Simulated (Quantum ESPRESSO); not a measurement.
# Magnetic state of MnF2 from several starts, part 2 of 3

A self-consistent run ends on one state, which hangs on the start. Several orders of MnF2 are started in Quantum ESPRESSO and their energies compared.

Quantum ESPRESSO 7.5; PBE with U = 4 eV on Mn d (ortho-atomic projectors); plane waves with GBRV 1.5 PBE potentials, no spin-orbit coupling.

So far, absolute magnetization (μB): step 2 (run 1 (ferro ++)) 10.0.

## Step 3: Run 2, typed as antiferro +−

pw.in

```
&CONTROL
  calculation = 'scf'
  prefix = 'pwscf'
  outdir = './tmp'
  pseudo_dir = './pseudo'
  disk_io = 'nowf'
/
&SYSTEM
  ibrav = 0
  celldm(1) = 8
  nat = 6
  ntyp = 3
  ecutwfc = 40
  ecutrho = 280
  nbnd = 39
  occupations = 'smearing'
  smearing = 'fd'
  degauss = 0.00146997
  nspin = 2
  starting_magnetization(1) = 0.3
  starting_magnetization(2) = -0.3
  starting_magnetization(3) = 0
/
&ELECTRONS
  conv_thr = 1.2d-08
  electron_maxstep = 150
  mixing_beta = 0.3
/
ATOMIC_SPECIES
Mn1    54.9380 mn_pbe_v1.5.uspp.F.UPF
Mn2    54.9380 mn_pbe_v1.5.uspp.F.UPF
F      18.9984 f_pbe_v1.4.uspp.F.UPF
CELL_PARAMETERS alat
   1.1512683982751    0.0000000000000    0.0000000000000
   0.0000000000000    1.1512683982751    0.0000000000000
   0.0000000000000    0.0000000000000    0.7820395350998
ATOMIC_POSITIONS crystal
Mn1     0.0000000000    0.0000000000    0.0000000000
Mn2     0.5000000000    0.5000000000    0.5000000000
F       0.3053000000    0.3053000000    0.0000000000
F       0.1947000000    0.8053000000    0.5000000000
F       0.6947000000    0.6947000000    0.0000000000
F       0.8053000000    0.1947000000    0.5000000000
K_POINTS automatic
6 6 10 0 0 0
HUBBARD {ortho-atomic}
U Mn1-3d 4.0000
U Mn2-3d 4.0000
```

Run with:

```sh
OMP_NUM_THREADS=1 mpirun -n 8 pw.x -nk 8 -in pw.in > pw.out
```

The log of the run:

```text
[banner, memory and clock lines left out]
Program PWSCF v.7.5 starts

     Message from routine setup:
     using ibrav=0 with symmetry is DISCOURAGED, use correct ibrav instead

     bravais-lattice index     =            0
     lattice parameter (alat)  =       8.0000  a.u.
     unit-cell volume          =     530.7034 (a.u.)^3
     number of atoms/cell      =            6
     number of atomic types    =            3
     number of electrons       =        58.00
     number of Kohn-Sham states=           39
     kinetic-energy cutoff     =      40.0000  Ry
     charge density cutoff     =     280.0000  Ry
     scf convergence threshold =      1.2E-08
     mixing beta               =       0.3000
     number of iterations used =            8  plain     mixing
     Exchange-correlation=  SLA  PW   PBX  PBC
                           (   1   4   3   4   0   0   0)
     Hubbard projectors: ortho-atomic
     Hubbard parameters of DFT+U (Dudarev formulation) in eV:
     U(Mn1-3d) =  4.0000
     U(Mn2-3d) =  4.0000

     Internal variables: lda_plus_u =T, lda_plus_u_kind = 0

     Internal variables: orbital_resolved =F, hub_pot_fix =F, apply_U = F

     celldm(1)=   8.000000  celldm(2)=   0.000000  celldm(3)=   0.000000
     celldm(4)=   0.000000  celldm(5)=   0.000000  celldm(6)=   0.000000

     crystal axes: (cart. coord. in units of alat)
               a(1) = (   1.151268   0.000000   0.000000 )
               a(2) = (   0.000000   1.151268   0.000000 )
               a(3) = (   0.000000   0.000000   0.782040 )

     reciprocal axes: (cart. coord. in units 2 pi/alat)
               b(1) = (  0.868607  0.000000  0.000000 )
               b(2) = (  0.000000  0.868607  0.000000 )
               b(3) = (  0.000000  0.000000  1.278708 )

     PseudoPot. # 1 for Mn read from file:
     mn_pbe_v1.5.uspp.F.UPF
     Pseudo is Ultrasoft + core correction, Zval = 15.0

     PseudoPot. # 2 for Mn read from file:
     mn_pbe_v1.5.uspp.F.UPF
     Pseudo is Ultrasoft + core correction, Zval = 15.0

     PseudoPot. # 3 for F  read from file:
     f_pbe_v1.4.uspp.F.UPF
     Pseudo is Ultrasoft, Zval =  7.0

     atomic species   valence    mass     pseudopotential
     Mn1              15.00    54.93800     Mn( 1.00)
     Mn2              15.00    54.93800     Mn( 1.00)
     F                 7.00    18.99840     F ( 1.00)

     Starting magnetic structure
     atomic species   magnetization
     Mn1             0.300
     Mn2            -0.300
     F               0.000

      8 Sym. Ops., with inversion, found

   Cartesian axes

     site n.     atom                  positions (alat units)
         1        Mn1    tau(   1) = (   0.0000000   0.0000000   0.0000000  )
         2        Mn2    tau(   2) = (   0.5756342   0.5756342   0.3910198  )
         3        F      tau(   3) = (   0.3514822   0.3514822   0.0000000  )
         4        F      tau(   4) = (   0.2241520   0.9271164   0.3910198  )
         5        F      tau(   5) = (   0.7997862   0.7997862   0.0000000  )
         6        F      tau(   6) = (   0.9271164   0.2241520   0.3910198  )

     number of k points=    78  Fermi-Dirac smearing, width (Ry)=  0.0015
                       cart. coord. in units 2pi/alat
        k(    1) = (   0.0000000   0.0000000   0.0000000), wk =   0.0027778
        k(    2) = (   0.0000000   0.0000000   0.1278708), wk =   0.0055556
        k(    3) = (   0.0000000   0.0000000   0.2557415), wk =   0.0055556
        k(    4) = (   0.0000000   0.0000000   0.3836123), wk =   0.0055556
        k(    5) = (   0.0000000   0.0000000   0.5114831), wk =   0.0055556
        [... 73 further k-points ...]

     Dense  grid:    42069 G-vectors     FFT dimensions: (  50,  50,  36)

     Smooth grid:    18157 G-vectors     FFT dimensions: (  40,  40,  25)

     Check: negative core charge=   -0.000038
     Generating pointlists ...
     new r_m :   0.2050 (alat units)  1.6403 (a.u.) for type    1
     new r_m :   0.2050 (alat units)  1.6403 (a.u.) for type    2
     new r_m :   0.2050 (alat units)  1.6403 (a.u.) for type    3

     Initial potential from superposition of free atoms

     starting charge      56.9998, renormalised to      58.0000

     STARTING HUBBARD OCCUPATIONS:

     =================== HUBBARD OCCUPATIONS ===================
     ------------------------ ATOM    1 ------------------------
     Tr[ns(  1)] (up, down, total) =   5.00000  0.00000  5.00000
     Atomic magnetic moment for atom   1 =   5.00000
     [... lines left out ...]
     ------------------------ ATOM    2 ------------------------
     Tr[ns(  2)] (up, down, total) =   0.00000  5.00000  5.00000
     Atomic magnetic moment for atom   2 =  -5.00000
     [... lines left out ...]
     Number of occupied Hubbard levels =   10.0000

     Atomic wfc used for Hubbard projectors are orthogonalized

     Starting wfcs are   42 randomized atomic wfcs

     Self-consistent Calculation

     iteration #  1     ecut=    40.00 Ry     beta= 0.30
     Davidson diagonalization with overlap
     ethr =  1.00E-02,  avg # of iterations =  2.4

     =================== HUBBARD OCCUPATIONS ===================
     ------------------------ ATOM    1 ------------------------
     Tr[ns(  1)] (up, down, total) =   4.97494  0.13613  5.11106
     Atomic magnetic moment for atom   1 =   4.83881
     [... lines left out ...]
     ------------------------ ATOM    2 ------------------------
     Tr[ns(  2)] (up, down, total) =   0.13613  4.97493  5.11106
     Atomic magnetic moment for atom   2 =  -4.83880
     [... lines left out ...]
     Number of occupied Hubbard levels =   10.2221

     Threshold (ethr) on eigenvalues was too large:
     Diagonalizing with lowered threshold

     Davidson diagonalization with overlap
     ethr =  8.25E-04,  avg # of iterations =  1.1

     total energy              =    -617.13704940 Ry
     estimated scf accuracy    <       0.47330359 Ry

     total magnetization       =    -0.00 Bohr mag/cell
     absolute magnetization    =     9.76 Bohr mag/cell

     iteration #  2     ecut=    40.00 Ry     beta= 0.30
     Davidson diagonalization with overlap
     ethr =  8.16E-04,  avg # of iterations =  2.0

     total energy              =    -617.20969741 Ry
     estimated scf accuracy    <       0.05549207 Ry

     total magnetization       =    -0.00 Bohr mag/cell
     absolute magnetization    =     9.74 Bohr mag/cell

     [... further iterations left out ...]

     iteration # 11     ecut=    40.00 Ry     beta= 0.30
     Davidson diagonalization with overlap
     ethr =  2.85E-11,  avg # of iterations =  3.0

     negative rho (up, down):  8.146E-04 8.146E-04

     total energy              =    -617.22570941 Ry
     estimated scf accuracy    <       0.00000001 Ry

     total magnetization       =     0.00 Bohr mag/cell
     absolute magnetization    =     9.76 Bohr mag/cell

     iteration # 12     ecut=    40.00 Ry     beta= 0.30
     Davidson diagonalization with overlap
     ethr =  2.47E-11,  avg # of iterations =  2.2

     negative rho (up, down):  8.145E-04 8.145E-04

     Magnetic moment per site  (integrated on atomic sphere of radius R)
     atom   1 (R=0.205)  charge= 12.3353  magn=  4.2351
     atom   2 (R=0.205)  charge= 12.3353  magn= -4.2351
     atom   3 (R=0.205)  charge=  6.7226  magn= -0.0216
     atom   4 (R=0.205)  charge=  6.7226  magn=  0.0216
     atom   5 (R=0.205)  charge=  6.7226  magn= -0.0216
     atom   6 (R=0.205)  charge=  6.7226  magn=  0.0216

     End of self-consistent calculation

     =================== HUBBARD OCCUPATIONS ===================
     ------------------------ ATOM    1 ------------------------
     Tr[ns(  1)] (up, down, total) =   4.98657  0.19881  5.18538
     Atomic magnetic moment for atom   1 =   4.78776
     [... lines left out ...]
     ------------------------ ATOM    2 ------------------------
     Tr[ns(  2)] (up, down, total) =   0.19881  4.98657  5.18538
     Atomic magnetic moment for atom   2 =  -4.78776
     [... lines left out ...]
     Number of occupied Hubbard levels =   10.3708

     Number of k-points >= 100: set verbosity='high' to print the bands.

     the Fermi energy is     8.0934 ev

!    total energy              =    -617.22570944 Ry
     estimated scf accuracy    <          4.8E-11 Ry
     smearing contrib. (-TS)   =       0.00000000 Ry
     internal energy E=F+TS    =    -617.22570944 Ry

     The total energy is F=E-TS. E is the sum of the following terms:
     one-electron contribution =    -374.69554830 Ry
     hartree contribution      =     212.86385028 Ry
     xc contribution           =     -91.26684573 Ry
     ewald contribution        =    -364.18633894 Ry
     Hubbard energy            =       0.05917326 Ry

     total magnetization       =     0.00 Bohr mag/cell
     absolute magnetization    =     9.76 Bohr mag/cell

     convergence has been achieved in  12 iterations
```

It took 60 s on 8 MPI ranks of Intel Xeon at 2.70GHz, shared host; peak memory 1.1 GiB; 7.9 min of CPU time.

Spin moment in the atom's sphere by atom:

```csv
atom,spin moment in the atom's sphere (μB)
Mn1,4.24
Mn2,-4.24
F3,-0.02
F4,0.02
F5,-0.02
F6,0.02
```

Read from the output:

```
smearing term TS       : 0 eV
magnetization          : 0 μB
absolute magnetization : 9.756 μB
final state            : antiferromagnetic
```

Spin density in the ab plane at fractional z = 0.000, with atoms of Mn and F within 0.2 Å of it.

Ten even steps from '0' (-0.1 e/Å³) to '9' (6.9 e/Å³), each cell a mean:
```
73000000000015
10000000000001
00000000000000
00000000000000
00000000000000
00000000000000
00000000000000
00000000000000
00000000000000
00000000000000
00000000000000
41000000000002
94000000000017
```
Columns run along a (4.9 Å), rows up along b (4.9 Å). Atoms in or near the plane, at fractional coordinates: Mn at (0.00, 0.00), F at (0.31, 0.31), F at (0.69, 0.69).

Valence density in the ab plane at fractional z = 0.000, with atoms of Mn and F within 0.2 Å of it. It is the smooth field of the valence electrons, not physical close to the nuclei.

Values in e/Å³, 13 rows by 14 columns, each cell a mean:
```
16  7  1  0  0  0  0  0  0  0  0  0  3 13
 3  1  0  0  0  0  0  0  0  1  1  0  1  2
 0  0  0  0  0  0  0  0  1  4  4  2  0  0
 0  0  0  0  0  0  0  1  3 11 11  3  1  0
 0  0  0  0  0  0  0  0  2  7  7  2  0  0
 0  0  0  0  0  0  0  0  1  1  1  1  0  0
 0  0  0  0  1  0  0  0  0  0  0  0  0  0
 0  0  1  2  4  3  1  0  0  0  0  0  0  0
 0  0  1  6 12  7  1  0  0  0  0  0  0  0
 0  0  1  5  9  5  1  0  0  0  0  0  0  0
 1  1  1  1  2  1  0  0  0  0  0  0  0  1
 9  4  1  0  0  0  0  0  0  0  0  0  1  6
14 11  1  0  0  0  0  0  0  0  0  0  4 16
```
Columns run along a (4.9 Å), rows up along b (4.9 Å). Atoms in or near the plane, at fractional coordinates: Mn at (0.00, 0.00), F at (0.31, 0.31), F at (0.69, 0.69).

## Step 4: Start 3: antiferro q=(1/2,1/2,1/2) +−+−

The cell is doubled to 12 atoms to hold this order. The wavevector q is in fractions of the reciprocal vectors of the crystal's primitive cell, as the cells of these inputs are built from it; moments change sign between cells as cos(2π q·R).

pw.in

```
&CONTROL
  calculation = 'scf'
  prefix = 'pwscf'
  outdir = './tmp'
  pseudo_dir = './pseudo'
  disk_io = 'nowf'
/
&SYSTEM
  ibrav = 0
  celldm(1) = 8
  nat = 12
  ntyp = 3
  ecutwfc = 40
  ecutrho = 280
  nbnd = 74
  occupations = 'smearing'
  smearing = 'fd'
  degauss = 0.00146997
  nspin = 2
  starting_magnetization(1) = 0.3
  starting_magnetization(2) = -0.3
  starting_magnetization(3) = 0
/
&ELECTRONS
  conv_thr = 2.4d-08
  electron_maxstep = 150
  mixing_beta = 0.3
/
ATOMIC_SPECIES
Mn1    54.9380 mn_pbe_v1.5.uspp.F.UPF
Mn2    54.9380 mn_pbe_v1.5.uspp.F.UPF
F      18.9984 f_pbe_v1.4.uspp.F.UPF
CELL_PARAMETERS alat
   2.3025367965503    0.0000000000000    0.0000000000000
   1.1512683982751    1.1512683982751    0.0000000000000
   1.1512683982751    0.0000000000000    0.7820395350998
ATOMIC_POSITIONS crystal
Mn1     0.0000000000    0.0000000000    0.0000000000
Mn2     0.5000000000    0.0000000000    0.0000000000
Mn1     0.7500000000    0.5000000000    0.5000000000
Mn2     0.2500000000    0.5000000000    0.5000000000
F       0.0000000000    0.3053000000    0.0000000000
F       0.5000000000    0.3053000000    0.0000000000
F       0.4447000000    0.8053000000    0.5000000000
F       0.9447000000    0.8053000000    0.5000000000
F       0.0000000000    0.6947000000    0.0000000000
F       0.5000000000    0.6947000000    0.0000000000
F       0.0553000000    0.1947000000    0.5000000000
F       0.5553000000    0.1947000000    0.5000000000
K_POINTS automatic
6 6 12 0 0 0
HUBBARD {ortho-atomic}
U Mn1-3d 4.0000
U Mn2-3d 4.0000
```

The log of the run:

```text
     [... lines left out ...]
Program PWSCF v.7.5 starts
     [... lines left out ...]
     number of atoms/cell      =           12
     [... lines left out ...]
     number of electrons       =       116.00
     number of Kohn-Sham states=           74
     kinetic-energy cutoff     =      40.0000  Ry
     charge density cutoff     =     280.0000  Ry
     scf convergence threshold =      2.4E-08
     [... lines left out ...]
      8 Sym. Ops. (no inversion) found ( 4 have fractional translation)
     [... lines left out ...]
     number of k points=    58  Fermi-Dirac smearing, width (Ry)=  0.0015
     [... lines left out ...]
     iteration # 10     ecut=    40.00 Ry     beta= 0.30
     [... lines left out ...]
     Magnetic moment per site  (integrated on atomic sphere of radius R)
     atom   1 (R=0.205)  charge= 12.3353  magn=  4.2398
     atom   2 (R=0.205)  charge= 12.3353  magn= -4.2398
     atom   3 (R=0.205)  charge= 12.3353  magn=  4.2398
     atom   4 (R=0.205)  charge= 12.3353  magn= -4.2398
     atom   5 (R=0.205)  charge=  6.7229  magn=  0.0240
     atom   6 (R=0.205)  charge=  6.7229  magn= -0.0240
     atom   7 (R=0.205)  charge=  6.7228  magn=  0.0240
     atom   8 (R=0.205)  charge=  6.7228  magn= -0.0240
     atom   9 (R=0.205)  charge=  6.7229  magn=  0.0240
     atom  10 (R=0.205)  charge=  6.7229  magn= -0.0240
     atom  11 (R=0.205)  charge=  6.7228  magn=  0.0240
     atom  12 (R=0.205)  charge=  6.7228  magn= -0.0240
     [... lines left out ...]
     Tr[ns(  1)] (up, down, total) =   4.98710  0.19519  5.18229
     [... lines left out ...]
     Tr[ns(  2)] (up, down, total) =   0.19519  4.98710  5.18229
     [... lines left out ...]
     Tr[ns(  3)] (up, down, total) =   4.98710  0.19519  5.18229
     [... lines left out ...]
     Tr[ns(  4)] (up, down, total) =   0.19519  4.98710  5.18229
     [... lines left out ...]
     the Fermi energy is     7.7930 ev
!    total energy              =   -1234.44880649 Ry
     estimated scf accuracy    <          7.3E-09 Ry
     smearing contrib. (-TS)   =       0.00000000 Ry
     [... lines left out ...]
     total magnetization       =     0.00 Bohr mag/cell
     absolute magnetization    =    19.55 Bohr mag/cell
     convergence has been achieved in  10 iterations
```

The job ended after 5.1 min (8 MPI ranks; peak memory 2.4 GiB; 41 min of CPU time).

Spin moment in the atom's sphere by atom:

```csv
atom,spin moment in the atom's sphere (μB)
Mn1,4.24
Mn2,-4.24
Mn3,4.24
Mn4,-4.24
F5,0.02
F6,-0.02
F7,0.02
F8,-0.02
F9,0.02
F10,-0.02
F11,0.02
F12,-0.02
```

This step gave:

```yaml
smearing_term_ts: 0 eV
magnetization: 0 μB
absolute_magnetization: 19.55 μB
final_state: antiferromagnetic
```

## Step 5: Run 4, typed as antiferro q=(0,1/2,0) +−+−

This order needs a doubled cell of 12 atoms.

pw.in

```
&CONTROL
  calculation = 'scf'
  prefix = 'pwscf'
  outdir = './tmp'
  pseudo_dir = './pseudo'
  disk_io = 'nowf'
/
&SYSTEM
  ibrav = 0
  celldm(1) = 8
  nat = 12
  ntyp = 3
  ecutwfc = 40
  ecutrho = 280
  nbnd = 74
  occupations = 'smearing'
  smearing = 'fd'
  degauss = 0.00146997
  nspin = 2
  starting_magnetization(1) = 0.3
  starting_magnetization(2) = -0.3
  starting_magnetization(3) = 0
/
&ELECTRONS
  conv_thr = 2.4d-08
  electron_maxstep = 150
  mixing_beta = 0.3
/
ATOMIC_SPECIES
Mn1    54.9380 mn_pbe_v1.5.uspp.F.UPF
Mn2    54.9380 mn_pbe_v1.5.uspp.F.UPF
F      18.9984 f_pbe_v1.4.uspp.F.UPF
CELL_PARAMETERS alat
   1.1512683982751    0.0000000000000    0.0000000000000
   0.0000000000000    2.3025367965503    0.0000000000000
   0.0000000000000    0.0000000000000    0.7820395350998
ATOMIC_POSITIONS crystal
Mn1     0.0000000000    0.0000000000    0.0000000000
Mn2     0.0000000000    0.5000000000    0.0000000000
Mn1     0.5000000000    0.2500000000    0.5000000000
Mn2     0.5000000000    0.7500000000    0.5000000000
F       0.3053000000    0.1526500000    0.0000000000
F       0.3053000000    0.6526500000    0.0000000000
F       0.1947000000    0.4026500000    0.5000000000
F       0.1947000000    0.9026500000    0.5000000000
F       0.6947000000    0.3473500000    0.0000000000
F       0.6947000000    0.8473500000    0.0000000000
F       0.8053000000    0.0973500000    0.5000000000
F       0.8053000000    0.5973500000    0.5000000000
K_POINTS automatic
6 3 10 0 0 0
HUBBARD {ortho-atomic}
U Mn1-3d 4.0000
U Mn2-3d 4.0000
```

The log of the run:

```text
     [... lines left out ...]
Program PWSCF v.7.5 starts
     [... lines left out ...]
     number of atoms/cell      =           12
     [... lines left out ...]
     number of electrons       =       116.00
     number of Kohn-Sham states=           74
     kinetic-energy cutoff     =      40.0000  Ry
     charge density cutoff     =     280.0000  Ry
     scf convergence threshold =      2.4E-08
     [... lines left out ...]
      4 Sym. Ops. (no inversion) found ( 2 have fractional translation)
     [... lines left out ...]
     number of k points=    48  Fermi-Dirac smearing, width (Ry)=  0.0015
     [... lines left out ...]
     iteration # 10     ecut=    40.00 Ry     beta= 0.30
     [... lines left out ...]
     Magnetic moment per site  (integrated on atomic sphere of radius R)
     atom   1 (R=0.205)  charge= 12.3345  magn=  4.2410
     atom   2 (R=0.205)  charge= 12.3345  magn= -4.2410
     atom   3 (R=0.205)  charge= 12.3345  magn=  4.2410
     atom   4 (R=0.205)  charge= 12.3345  magn= -4.2410
     atom   5 (R=0.205)  charge=  6.7232  magn=  0.0696
     atom   6 (R=0.205)  charge=  6.7232  magn= -0.0696
     atom   7 (R=0.205)  charge=  6.7227  magn= -0.0228
     atom   8 (R=0.205)  charge=  6.7227  magn=  0.0228
     atom   9 (R=0.205)  charge=  6.7227  magn=  0.0228
     atom  10 (R=0.205)  charge=  6.7227  magn= -0.0228
     atom  11 (R=0.205)  charge=  6.7232  magn=  0.0696
     atom  12 (R=0.205)  charge=  6.7232  magn= -0.0696
     [... lines left out ...]
     Tr[ns(  1)] (up, down, total) =   4.98743  0.19466  5.18209
     [... lines left out ...]
     Tr[ns(  2)] (up, down, total) =   0.19466  4.98743  5.18209
     [... lines left out ...]
     Tr[ns(  3)] (up, down, total) =   4.98743  0.19466  5.18209
     [... lines left out ...]
     Tr[ns(  4)] (up, down, total) =   0.19466  4.98743  5.18209
     [... lines left out ...]
     the Fermi energy is     7.7499 ev
!    total energy              =   -1234.44863316 Ry
     estimated scf accuracy    <       0.00000001 Ry
     smearing contrib. (-TS)   =       0.00000000 Ry
     [... lines left out ...]
     total magnetization       =    -0.00 Bohr mag/cell
     absolute magnetization    =    19.75 Bohr mag/cell
     convergence has been achieved in  10 iterations
```

The job ended after 2.7 min (8 MPI ranks; peak memory 1.8 GiB; 21 min of CPU time).

Read from the output:

```
smearing term TS       : 0 eV
magnetization          : 0 μB
absolute magnetization : 19.75 μB
final state            : antiferromagnetic
largest moment         : 4.241 μB
```

[end of part 2 of 3]

[Logs and program files are shortened in this print: banners, set-up blocks, solver, clock and traceback lines can be left out without a mark of their own.]

[Logs are printed without paths, hosts, clocks, repeated set-up lines and the standing remarks that a program may print on its own settings, such as how far it seeks lower states.]

[Hosts, paths, dates, database ids (printed as entryN), source tags and the programs' standing remarks are cut or masked in the printed files.]

[Where a cell is said to come from a database of computed structures, the database is the Materials Project.]
